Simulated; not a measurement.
# The gap of Sb (honeycomb multilayer): a ladder of methods and an error budget, part 2 of 2

Aim: a best estimate of the quasiparticle gap of Sb (honeycomb multilayer), with each correction and its cost laid out.

Density functionals, hybrids, G0W0, plane waves, PAW. Known limits of the many-body steps: not at the basis limit; coarse mesh for a sheet; no spin-orbit coupling.

So far. Step 4 (HSE06): The gap stands +0.42 eV against PBE. Step 5 (G0W0, 3×3×1 mesh, 346 empty bands, screening to 36 eV …): The gap on the mesh goes from 0.75 eV to 0.50 eV, a correction of −0.26 eV. Between the two edge states, bare exchange in place of the xc potential would open the gap by 3.52 eV, and correlation takes back 3.77 eV. The start differs from the 0.66 eV found before because this mesh misses an edge.

In doubt: masses and optical values from hybrid runs of this build are listed as unsure (step 7), which bears on the screening that GW takes from such a start.

### Step 6. G0W0, 3×3×1 mesh, 841 empty bands, screening to 65 eV, PAW set soft_1 files

Level of this step: G0W0 on PBE, plane waves, PAW; PAW set soft_1.

Bands and screening cutoff are moved together, since each hides the error of the other.

Contents of input.yaml:

```yaml
crystal:
  lattice:
    - [4.0788633379, 0.0, 0.0]
    - [-2.0394316689, 3.5323992692, 0.0]
    - [0.0, 0.0, 49.1]
  atoms:
    - { symbol: Sb, position: [0.3333333333, 0.6666666667, 0.4016049254] }
    - { symbol: Sb, position: [0.6666666667, 0.3333333333, 0.3681037913] }
    - { symbol: Sb, position: [0.6666666667, 0.3333333333, 0.5167586587] }
    - { symbol: Sb, position: [0.3333333333, 0.6666666667, 0.4832413413] }
    - { symbol: Sb, position: [0.3333333333, 0.6666666667, 0.6318962087] }
    - { symbol: Sb, position: [0.6666666667, 0.3333333333, 0.5983950746] }
  periodic: [true, true, false]
kpoints:
  mp_grid: { grid: [3, 3, 1] }
hamiltonian:
  xc: pbe
  pseudopotentials: { kind: paw, paw: { folder: soft_1 } }
scf:
  occupations: { method: fixed }
  convergence: { dr2_threshold: 1.0e-10 }
gw:
  n_empty_bands: 841
  ecut_chi: 65.0
  qp_bands: [v2, c2]
  qp_kpoints: band_edges
  screening: { model: contour_deformation }
```

The run is started by

```sh
dft run input.yaml --threads 4 --pin off --max-ram 17510MiB --backend cpu --events-out ev --progress --plain --runs-dir out
```

Numbers of over 12 decimals in the logs are rounded to 6 here.

What it wrote:

```text
[...]
Crystal: 6 atoms, lattice volume = 707.441 Å³
Basis set: ecut = 420 eV, 13773 PW (Γ)
Bands: 54, of which v1, the nominal top of the filled ones, is band 45 counted from 1 (44 counted from 0)
Symmetry: 12 space group operations
[...]
k-points: 3 of 9
[...]
SCF iter  12: F=-38905.752658 eV  HF=-38905.752658 eV  |F-HF|=2.04e-10  |Δ(HF+E_count)|=  1.16e-10  Δρ=3.00e-8  dr2=5.72e-12  ethr=1.00e-12  ⟨swp⟩=16.3  Hψ=813  notcnv=0
SCF 1 converged in 12 iterations: F = -38905.752658 eV  dr2 = 5.72e-12
[...]
G₀W₀ screening: q 1/3
[... further progress lines ...]
[...]
SCF converged after 12 iterations
Free energy (F): -38905.752658 eV
[...]
Internal energy: -38905.752658 eV  (E = F + TS)
E sigma→0 (E₀):  -38905.752658 eV
Fermi energy:    -4.511340 eV
[...]
--- Band table (eV) ---
  k-point 0: bands = [... 41 lower, -4.5585, -4.5294, -4.5294, -4.5113, -3.1121, -2.7476, -2.5374, -1.8825, ... 5 higher]
  k-point 1: bands = [... 41 lower, -5.8760, -5.8472, -5.5439, -5.1053, -3.7577, -3.3390, -2.8951, -1.9541, ... 5 higher]
  k-point 2: bands = [... 41 lower, -6.5062, -6.5062, -6.1407, -6.1407, -3.5721, -3.2358, -2.9020, -1.7098, ... 5 higher]
[...]
bands read: the sum over 886 bands ends inside a degenerate multiplet in 1 slot, whose members it reads at an even weight; the widest, k=0: bands 886 to 887 (counted from 1) at 1/2 each
[...]
0    44     -4.5294   -15.3719     1.3067   -13.8614  0.7218    -4.7342    -4.7331  root
     0    45     -4.5113   -12.3005     0.4274   -11.9414  0.7319    -4.4432    -4.4430  root
     0    46     -3.1121    -9.0329    -3.7286   -12.8242  0.7352    -3.0493    -3.0495  root
     0    47     -2.7476    -8.8376    -4.0019   -13.1126  0.7230    -2.4724    -2.4745  root
     1    44     -5.5439   -13.8022     1.2925   -12.2768  0.7082    -5.7793    -5.7768  root
     1    45     -5.1053   -13.8013     0.9377   -12.7804  0.7189    -5.1887    -5.1885  root
     1    46     -3.7577    -7.3105    -3.2375   -10.4668  0.7401    -3.8388    -3.8390  root
     1    47     -3.3390    -7.3962    -3.4197   -10.8433  0.7283    -3.3115    -3.3116  root
     2    44     -6.1407   -14.2305     1.5007   -12.5479  0.7029    -6.3238    -6.3227  root
     2    45     -6.1407   -14.2305     1.5007   -12.5479  0.7029    -6.3238    -6.3227  root
     2    46     -3.5721    -6.5318    -3.2517    -9.7124  0.7353    -3.6430    -3.6432  root
     2    47     -3.2358    -6.7512    -3.3578   -10.1026  0.7213    -3.2421    -3.2421  root
```

Wall time 3.9 min (4 threads of Arm Neoverse V1, shared host); peak memory 6.6 GiB; 15 min of CPU time.

Numbers from this step:

| Quantity | Value |
| --- | --- |
| bands summed | 886 |
| plane waves in the screening matrix | 875 |
| q-points in the mesh | 9 |
| G0W0 gap on the mesh | 0.6040 eV |
| k of the valence top | 0, 0, 0 |
| k of the conduction bottom | 0, 0.3333, 0 |
| starting gap on the mesh | 0.7536 eV |
| Z at the valence top | 0.7319 |
| Z at the conduction bottom | 0.7401 |
| least direct G0W0 gap on the computed points | 1.349 eV |

Against the run with 3×3×1 mesh, 346 empty bands, screening to 36 eV, PAW set soft_1 files, the gap moves by +0.11 eV.

Limits: finite bands, cutoff and mesh; coarse mesh for a sheet; no spin-orbit coupling. v1 is the top filled band, c1 the lowest empty one. The levels before and after the correction (eV, zero at the valence-band top of each column):

```
           conduction bottom  valence top
Kohn-Sham               0.75         0.00
     G0W0               0.60         0.00
```

```csv
,level,occupation,energy (eV)
Kohn-Sham,Γ v2,2,-0.018
Kohn-Sham,Γ v1,2,0.000
Kohn-Sham,Γ c1,0,1.399
Kohn-Sham,Γ c2,0,1.764
Kohn-Sham,(0 0.333 0) v2,2,-1.033
Kohn-Sham,(0 0.333 0) v1,2,-0.594
Kohn-Sham,(0 0.333 0) c1,0,0.754
Kohn-Sham,(0 0.333 0) c2,0,1.172
G0W0,Γ v2,2,-0.290
G0W0,Γ v1,2,0.000
G0W0,Γ c1,0,1.394
G0W0,Γ c2,0,1.969
G0W0,(0 0.333 0) v2,2,-1.334
G0W0,(0 0.333 0) v1,2,-0.745
G0W0,(0 0.333 0) c1,0,0.604
G0W0,(0 0.333 0) c2,0,1.131
```

The parts of the quasiparticle energy at the two band edges (eV; QP = start + Σx + Σc − Vxc):

```csv
run,edge,start,Σx,Σc,Vxc,Z,QP
391 bands,valence top,-4.51,-12.30,0.72,-11.94,0.74,-4.16
391 bands,conduction bottom,-3.76,-7.31,-3.06,-10.47,0.74,-3.66
886 bands,valence top,-4.51,-12.30,0.43,-11.94,0.73,-4.44
886 bands,conduction bottom,-3.76,-7.31,-3.24,-10.47,0.74,-3.84
```

### Step 7. G0W0@HSE06, 3×3×1 mesh, 391 empty bands, screening to 39 eV, PAW set soft_1 files

One-shot GW remembers its start. Another functional's orbitals and levels show by how much. Bands and cutoff are not those of the step before, so part of the change comes from them.

This step: G0W0 on HSE06, plane waves, PAW; PAW set soft_1.

Edit input.yaml of step 6 so:

```diff
@@ -16,3 +16,3 @@
 hamiltonian:
-  xc: pbe
+  xc: hse06
   pseudopotentials: { kind: paw, paw: { folder: soft_1 } }
@@ -20,6 +20,5 @@
   occupations: { method: fixed }
-  convergence: { dr2_threshold: 1.0e-10 }
 gw:
-  n_empty_bands: 841
-  ecut_chi: 65.0
+  n_empty_bands: 391
+  ecut_chi: 39
   qp_bands: [v2, c2]
```

What it wrote:

```text
[...]
Crystal: 6 atoms, lattice volume = 707.441 Å³
Basis set: ecut = 420 eV, 13773 PW (Γ)
Bands: 54, of which v1, the nominal top of the filled ones, is band 45 counted from 1 (44 counted from 0)
Symmetry: 12 space group operations
[...]
k-points: 3 of 9
[...]
SCF iter   7: F=-38905.753678 eV  HF=-38905.753702 eV  |F-HF|=2.46e-5  |Δ(HF+E_count)|=   9.53e-5  Δρ=6.41e-5  dr2=3.05e-5  ethr=3.57e-7  ⟨swp⟩=3.3  Hψ=389  notcnv=0
[...]
1    46     -3.6468    -7.0598    -2.9993   -10.1256  0.7705    -3.5802    -3.5803  root
     1    47     -3.2001    -7.1694    -3.1317   -10.4655  0.7617    -3.0351    -3.0357  root
     2    44     -6.6501   -14.2654     1.6190   -12.9747  0.7418    -6.3217    -6.3218  root
     2    45     -6.6501   -14.2654     1.6190   -12.9747  0.7418    -6.3217    -6.3218  root
     2    46     -3.4853    -6.3149    -3.0147    -9.3841  0.7667    -3.4308    -3.4309  root
     2    47     -3.1217    -6.5357    -3.0850    -9.7382  0.7580    -3.0038    -3.0041  root
[key lines of the parts left out:]
Free energy (F): -38931.293360 eV
Fermi energy:    -4.787606 eV
```

Elapsed: 9 min, on 4 threads; peak memory 6.1 GiB.

Numbers from this step:

```yaml
bands_summed: 436
plane_waves_in_the_screening_matrix: 375
g0w0_gap_on_the_mesh: 0.8085 eV
k_of_the_valence_top: 0, 0, 0
k_of_the_conduction_bottom: 0, 0.3333, 0
starting_gap_on_the_mesh: 1.141 eV
least_direct_g0w0_gap_on_the_computed_points: 1.541 eV
```

Against the run with 3×3×1 mesh, 841 empty bands, screening to 65 eV, PAW set soft_1 files on PBE, the gap moves by +0.20 eV, while the start moved by +0.39 eV.

### Step 8. The ladder

Times are wall times on 4 threads of Arm Neoverse V1, shared host, good to a factor of about two. G0W0 rows are gaps on the mesh, lowered by the amount that the mesh misses the start's edges, a rough step that assumes the same correction there.

```csv
level,gap (eV),least direct gap (eV),time
PBE,0.66,1.10,11 s
PBE+SOC,0.52,1.06,72 s
HSE06,1.08,1.57,2.8 min
G0W0@PBE (346 empty bands),0.41,-,49 s
G0W0@PBE (841 empty bands),0.51,-,3.9 min
G0W0@HSE06 (391 empty bands),0.75,-,9 min
```

### Step 9. Adding up the best estimate

| term | eV | running total (eV) |
| --- | --- | --- |
| G0W0 on the mesh, top rung | 0.604 | 0.604 |
| to the limit, by a line in one over the bands through the two top rungs | +0.084 | 0.688 |
| band edges off the mesh | −0.092 | 0.595 |
| spin-orbit change, from PBE | −0.137 | 0.459 |

### Step 10. Outcome

```yaml
pbe_gap: 0.66 eV, indirect
hse06: 1.08 eV
g0w0_top_rung_on_the_mesh: 0.60 eV
best_estimate_g0w0_pbe_with_spin_orbit_change: 0.46 eV
gw_settings_of_the_top_rung: 3×3×1 mesh, 841 empty bands, screening to 65 eV, PAW set soft_1 files
known_limits: one-shot GW, static lattice; one k mesh, untested; coarse mesh for a sheet
```

The best estimate for G0W0@PBE is 0.46 eV, indirect by PBE+SOC, against 0.52 eV at the start (both with spin-orbit coupling). The limit rests on the two highest rungs, unchecked by another pair. The term for edges off the mesh assumes that the correction there equals that on the mesh, which is rough. Among the functionals PBE comes nearest: +0.07 eV from the estimate without its spin-orbit term (0.60 eV). All runs took 18 min, 77 % of it in G0W0. The mesh in the plane is coarse for a sheet; gap and any exciton binding can still move on denser ones.

[Paths, hosts, dates, memory and timing lines, banners, echoed tables and standing remarks are left out of the program output.]

[Logs are printed without paths, hosts, clocks, repeated set-up lines and the standing remarks that a program may print on its own settings, such as how far it seeks lower states.]

[Runs of the session that timed out or met a known fault of the program may be left out.]

[Cells called generated may have been cut or substituted from an entry of the Crystallography Open Database or the Materials Project.]

[Hosts, paths, dates, database ids (printed as entryN), source tags and the programs' standing remarks are cut or masked in the printed files.]
